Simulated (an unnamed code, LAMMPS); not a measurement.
# Amorphous Zn22Hg13S35 (70 atoms): a short ab initio trajectory, part 2 of 3

How do the atoms of amorphous Zn22Hg13S35 (70 atoms) move, and what local order do they keep?

unnamed code; Kohn-Sham DFT, PBEsol, PAW (set soft_2), plane waves.

The cell: 22 Zn, 13 Hg and 35 S. The quench rate of 100 K/ps is orders of magnitude faster than experiment. The starting topology of bonds comes from the classical model. The Brillouin zone is sampled at Γ only, in a cell whose shortest periodic width is 12 Å. No spin–orbit coupling is included.

So far: The starting structure; How the cell was made; Dynamics started at 300 K.

### Step 3. Dynamics started at 300 K (continued)

The trajectory, sampled:

```
time (fs)  T (K)  potential (meV/atom)  conserved (meV/atom)
      0.0    300                   0.0                  0.00
     10.0    341                  -5.3                 -0.01
     20.0    446                 -18.6                 -0.02
     28.0    540                 -30.7                 -0.04
     38.0    622                 -41.0                 -0.05
     48.0    655                 -45.2                 -0.04
     58.0    669                 -47.1                 -0.08
     68.0    639                 -43.2                  0.01
     76.0    720                 -53.6                 -0.09
     86.0    810                 -65.1                 -0.07
     96.0    812                 -65.3                 -0.08
    106.0    770                 -59.9                 -0.04
    116.0    752                 -57.7                 -0.07
    124.0    696                 -50.5                 -0.04
    134.0    645                 -44.0                 -0.02
    144.0    669                 -47.0                 -0.03
```

Mean square displacement from the first frame to the last: Zn 0.23 Å², Hg 0.092 Å², S 0.39 Å².

Table of mean square displacement by time lag:

```
time lag (fs)  Hg (Å²)   S (Å²)  Zn (Å²)
          2.0   2.5e-5   2.4e-4   7.7e-5
          4.0   1.0e-4   9.6e-4   3.1e-4
          6.0   2.2e-4  0.00216   6.9e-4
         10.0   6.2e-4  0.00603  0.00192
         12.0   8.9e-4  0.00868  0.00276
         16.0  0.00156   0.0154  0.00488
         18.0  0.00197   0.0194  0.00615
         22.0  0.00292   0.0287  0.00911
         24.0  0.00345   0.0339   0.0108
         28.0  0.00465   0.0454   0.0145
         30.0  0.00532   0.0517   0.0166
         34.0  0.00676   0.0649   0.0210
         36.0  0.00753   0.0719   0.0233
         38.0  0.00835   0.0791   0.0257
         42.0   0.0101   0.0938   0.0309
         44.0   0.0110    0.101   0.0335
         48.0   0.0130    0.117   0.0391
         50.0   0.0140    0.124   0.0420
         54.0   0.0162    0.140   0.0479
         56.0   0.0173    0.147   0.0509
         60.0   0.0196    0.162   0.0572
         62.0   0.0209    0.169   0.0603
         66.0   0.0234    0.184   0.0668
         68.0   0.0247    0.191   0.0702
         72.0   0.0275    0.204   0.0769
```

Over the second half of 144 fs the temperature averages 737 K, falling from about 756 to 654 K (means over the first and last quarter of that half). The conserved energy stays within 0.13 meV/atom, peak to peak. From first frame to last S has the largest mean square displacement, 0.39 Å² at the end; the farthest move is 1.59 Å. The mean temperature of 737 K lies well off the 300 K of the input: without a thermostat, the energy that the start releases heats the cell. The count of bonds goes from 129 in the first frame to 120 in the last, by one set of cutoffs: 14 pairs passed out of them and 5 came within. The run spans 0.14 ps, too short for its means to be equilibrium values.

### Step 4. Local order late in the run

The g(r) is a mean over the second half; what follows it is taken at the last frame.

Density 5.53 g/cm³, 22.19 Å³ an atom.

Mean of 14 frames. g(r), total and by pair (bins of 0.2 Å):

```
r (Å)  total   S-S  S-Zn  S-Hg  Zn-Zn  Zn-Hg  Hg-Hg
 1.80   0.02  0.06  0.00  0.00   0.00   0.00   0.00
 2.00   0.04  0.18  0.00  0.00   0.00   0.00   0.00
 2.20   1.15  0.09  3.54  0.11   0.00   0.00   0.00
 2.40   2.12  0.14  5.41  2.08   0.00   0.00   0.00
 2.60   1.36  0.13  2.41  2.71   0.37   0.00   0.96
 2.80   0.51  0.08  0.81  1.24   0.00   0.04   0.07
 3.00   0.54  0.27  0.19  1.55   0.10   0.70   0.85
 3.20   0.52  0.44  0.25  0.72   0.63   0.75   1.39
 3.40   1.01  1.55  0.35  0.83   1.14   1.75   1.25
 3.60   1.17  2.06  0.37  0.68   1.69   1.81   1.07
 3.80   1.52  2.38  0.46  0.77   2.74   2.63   1.73
 4.00   1.38  1.85  0.66  1.17   2.31   1.79   1.58
 4.20   1.38  1.81  0.94  1.27   2.30   1.25   0.44
 4.40   1.02  0.96  1.08  0.83   0.76   1.48   1.14
 4.60   0.98  1.00  1.25  0.72   0.65   0.88   1.14
 4.80   0.90  0.75  1.19  0.86   0.86   0.68   0.32
 5.00   0.70  0.51  0.92  0.64   0.50   0.81   0.60
 5.20   0.72  0.52  0.99  0.74   0.51   0.56   0.80
 5.40   0.81  0.65  0.96  1.08   0.38   0.52   1.30
 5.60   1.02  0.82  1.36  1.30   0.49   0.74   0.45
```

Bonds by pair of elements; cutoffs follow the first minimum of g(r), held within bounds set by covalent radii, and pairs that aren't listed don't count as bonded:

```
pair A-B  cutoff (Å)  bonds  mean length (Å)  spread (Å)  shortest (Å)  B about A  A about B
    S-Zn        3.02     91             2.46       0.216          2.13        2.6       4.14
    S-Hg        2.88     29             2.55        0.15          2.29      0.829       2.23
```

How many atoms have how many bonded neighbours:

```
element  mean  0  1  2   3   4  5
     Hg  2.23  3  0  3   5   2  0
      S  3.43  0  1  3  14  14  3
     Zn  4.14  0  0  0   1  17  4
```

Bond angles, per cent of each kind in bins of 5°:

```
angle (°)  S-Zn-S  Zn-S-Zn  Hg-S-Zn  S-Hg-S
    55–60     0.0      1.1      0.0     0.0
    60–65     0.7      0.0      0.0     0.0
    65–70     0.7      1.1      0.0     0.0
    70–75     3.5      0.0      0.0     0.0
    75–80     0.7      5.8      3.0     0.0
    80–85     4.1      1.1     11.9     3.3
    85–90     6.9      6.9     10.4    13.3
    90–95     9.7      3.5      4.5     3.3
   95–100     9.7     11.5      9.0     6.7
  100–105     8.3      6.9     13.4     3.3
  105–110     8.3     16.1     10.4    13.3
  110–115    11.0     12.6      7.5    10.0
  115–120    12.4      9.2      7.5    10.0
  120–125     7.6      8.1      9.0    10.0
  125–130     4.1      5.8      3.0     3.3
  130–135     3.5      3.5      6.0     3.3
  135–140     6.2      1.1      1.5     3.3
  140–145     0.7      0.0      1.5     3.3
  145–150     1.4      1.1      0.0     3.3
  150–155     0.7      0.0      0.0     3.3
  155–160     0.0      1.1      1.5     6.7
  160–165     0.0      1.1      0.0     0.0
  165–170     0.0      0.0      0.0     0.0
  170–175     0.0      2.3      0.0     0.0
```

Bond angles (no mean is given where the spread exceeds 20°):

```
  angle  count  mean (°)  spread (°)
 S-Zn-S    145       108        18.3
Zn-S-Zn     87         -           -
Hg-S-Zn     67       106        17.8
 S-Hg-S     30         -           -
Hg-S-Hg      5         -           -
```

Bond length by coordination (bonds to H left out):

```
element  coordination  atoms  mean bond length (Å)
     Hg             2      3                  2.44
     Hg             3      5                  2.56
     Hg             4      2                  2.60
      S             1      1                  2.44
      S             2      3                  2.42
      S             3     14                  2.44
      S             4     14                  2.47
      S             5      3                  2.65
     Zn             3      1                  2.28
     Zn             4     17                  2.42
     Zn             5      4                  2.60
```

Rings of the network by King's shortest-path rule, up to 12 atoms, one path for each pair of neighbours; H, halogens, alkali and alkaline-earth atoms are left out, and the last column divides by all other atoms, bonded or not:

```
ring size (atoms)  rings  per network atom
                4     11             0.157
                6     57             0.814
                8     41             0.586
               10     17             0.243
```

First main peaks of g(r), for some of the pairs, lie near 3.9 Å (S-S), 2.3 Å (S-Zn), 2.5 Å (S-Hg), 3.9 Å (Zn-Zn) and 3.8 Å (Zn-Hg). By these cutoffs 38 % of Hg atoms have 3, 40 % of S atoms have 3 and as many 4 and 77 % of Zn atoms have 4 bonded neighbours. Rings of 6 atoms are the most common (45 % of those counted); sizes run from 4 to 10.

Measured cost of this study's runs, whether or not they are used above (Zn22Hg13S35, 70 atoms), on shared hosts:

| program | run | level | k-mesh | cutoff | hardware | wall time |
| --- | --- | --- | --- | --- | --- | --- |
| unnamed code | dynamics of 72 steps | PBEsol | 1×1×1 | 420 eV | 4 threads of Arm Neoverse V1 | 17 min |
| unnamed code | SCF and DOS | PBEsol | 1×1×1 | 420 eV | 4 threads of Arm Neoverse V1 | 39 s |

(Continued in part 3 of 3.)

[Logs are printed without paths, hosts, clocks, repeated set-up lines and the standing remarks that a program may print on its own settings, such as how far it seeks lower states.]

[Hosts, paths, dates, database ids (printed as entryN), source tags and the programs' standing remarks are cut or masked in the printed files.]
